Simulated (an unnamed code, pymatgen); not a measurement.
# MgFe4: calculated diffraction lines

Space group I4/mmm (no. 139), a = 3.6756 Å, c = 9.2681 Å.

| site | atom | x | y | z |
| --- | --- | --- | --- | --- |
| 4e | Fe | 1/2 | 1/2 | 0.1100 |
| 4d | Fe | 1/2 | 0 | 1/4 |
| 2a | Mg | 0 | 0 | 0 |

A made-up structure: cell and coordinates come from a PBEsol relaxation of a made-up starting structure.

Q: Which lines appear with Co Kα (mean) X-rays, λ = 1.79026 Å between 5° and 80°, and how strong are they (lines of intensity 2 or more; no thermal factor)?

```
2θ (°)   d (Å)      I  hkl
22.275  4.6340   31.9  002
30.376  3.4167   51.1  101
44.481  2.3650   28.3  103
46.517  2.2669  100.0  112
58.295  1.8378   61.8  200
62.337  1.7295   59.1  114
63.198  1.7084    6.8  202
65.482  1.6551   23.9  105
67.153  1.6185    9.6  211
70.830  1.5447    5.8  006
76.171  1.4512   10.9  213
```

The strongest lines are 112 at 46.52°, 200 at 58.30° and 114 at 62.34°. Calculated with pymatgen: kinematic powder X-ray diffraction, neutral independent atoms without anomalous dispersion, Lorentz-polarisation factor of an unpolarised beam without monochromator.

Intensity goes as |F|² × multiplicity × Lorentz-polarisation factor, with F = Σ f exp(−B s²) × Σ exp 2πi(hx + ky + lz) over the elements, s = sin θ/λ (f in electrons):

| hkl | s (Å⁻¹) | Fe: f·T × phase sum | Mg: f·T × phase sum | abs F | m | LP | I |
| --- | --- | --- | --- | --- | --- | --- | --- |
| 112 | 0.221 | 19.34 × (4.75) | 8.45 × (2.00) | 108.8 | 8 | 10.3 | 100.0 |
| 114 | 0.289 | 17.05 × (-7.72) | 7.56 × (2.00) | 116.4 | 8 | 5.3 | 59.1 |
| 202 | 0.293 | 16.93 × (-3.25) | 7.52 × (2.00) | 40.0 | 8 | 5.1 | 6.8 |

For 112, |F| is 63 % of what all atoms in phase would give; for 202 it is 27 %.

What the underlying runs cost (MgFe4), all on 4 threads of Arm Neoverse V2, shared host:

| program | run | level | atoms | k-mesh | cutoff | wall time |
| --- | --- | --- | --- | --- | --- | --- |
| pymatgen | X-ray powder pattern | – | – | – | – | 1.1 s |
| unnamed code | cell relaxation | PBEsol, spin-polarised | 5 | 10×10×10 | 420 eV | 2 min |

[Logs are printed without paths, hosts, clocks, repeated set-up lines and the standing remarks that a program may print on its own settings, such as how far it seeks lower states.]

[A formula made up here can match a known compound.]
